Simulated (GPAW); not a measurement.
## Ta chain with a Ti atom bridging one bond: current against bias, fitted and tested on a withheld row

System: Ta chain with a Ti atom bridging one bond, 14 Ta and 1 Ti in the cell. Cell as run: a = 9.000, b = 9.000, c = 33.800 Å, angles 90.0, 90.0, 90.0°, 15 atoms. From the study “Ballistic transport through a Ta chain with a Ti atom bridging one bond, cheap and dear”.

Method: GPAW LCAO, PAW setups; Landauer transmission from Green's functions with principal layers (ASE), zero bias; GPAW LCAO, PAW setups; Landauer transmission from Green's functions with principal layers (ASE), zero bias (GPAW 26.7.0). Settings shared by all rows: DZP basis, PBE, grid spacing 0.2 Å, smearing width 0.1 eV, energies (-2, 2, 0.05) eV, broadening 0.0001 eV, 1×1×3 SCF mesh, 10 k-points along the leads, period 12 Å, temperature 77 K. The geometry was built from estimated bond lengths and not relaxed, so the numbers describe this model structure. The run had no spin polarisation, so a magnetic state, which chains and small molecules with open shells often have, wasn't tested. Spin-orbit coupling is left out, which matters for the heavy atoms here. The currents use the zero-bias T(E) throughout, which holds only while the bias is small against the distance to the nearest feature.

Current through one cell, from the zero-bias transmission. not self-consistent under bias; the bias window is split evenly.

Computed values, one withheld:

```tsv
bias (V)	current (μA)
0.1	29.6
0.2	59.2
0.5	143.7
1	250.9
1.5	?
2	494.7
```

Fit the rows given and predict the current at bias = 1.5 V.

**Law.** With a transmission fixed at zero bias and a window split evenly, the current is odd in the bias: the first term is the conductance and the next ones follow the change of the transmission across the window. In symbols, I = c1 V + c3 V³ + c5 V⁵, with current in μA.

**Fit.** Least squares on 5 rows gives c1 = 301.42, c3 = -62.769 and c5 = 12.313.

```tsv
bias (V)	computed	fit	computed − fit
0.1	29.6	30.08	-0.48
0.2	59.2	59.79	-0.59
0.5	143.7	143.25	0.45
1	250.9	250.96	-0.06
2	494.7	494.70	0.00
```

In this fit the linear term is a conductance of 3.89 G₀ (G₀ = 77.48 μS).

**Prediction.** At bias = 1.5 V the law predicts 333.79 μA. The computed value is 368.7 μA, 34.91 above the prediction (10.5 % of it). The row lies between fitted rows, so this is an interpolation. The miss is 88 times the rms residual of the fit, 0.40.

So the prediction fails: the law follows the fitted rows but not this one.

The run (GPAW, transmission, PBE, LCAO, Ta14Ti, 15 atoms, k-mesh 1×1×3, basis dzp, transverse mesh 1×1) took 2.8 min on 1 thread of Arm Neoverse V2, shared host.

[Logs are printed without paths, hosts, clocks, repeated set-up lines and the standing remarks that a program may print on its own settings, such as how far it seeks lower states.]

[Hosts, paths, dates, database ids (printed as entryN), source tags and the programs' standing remarks are cut or masked in the printed files.]
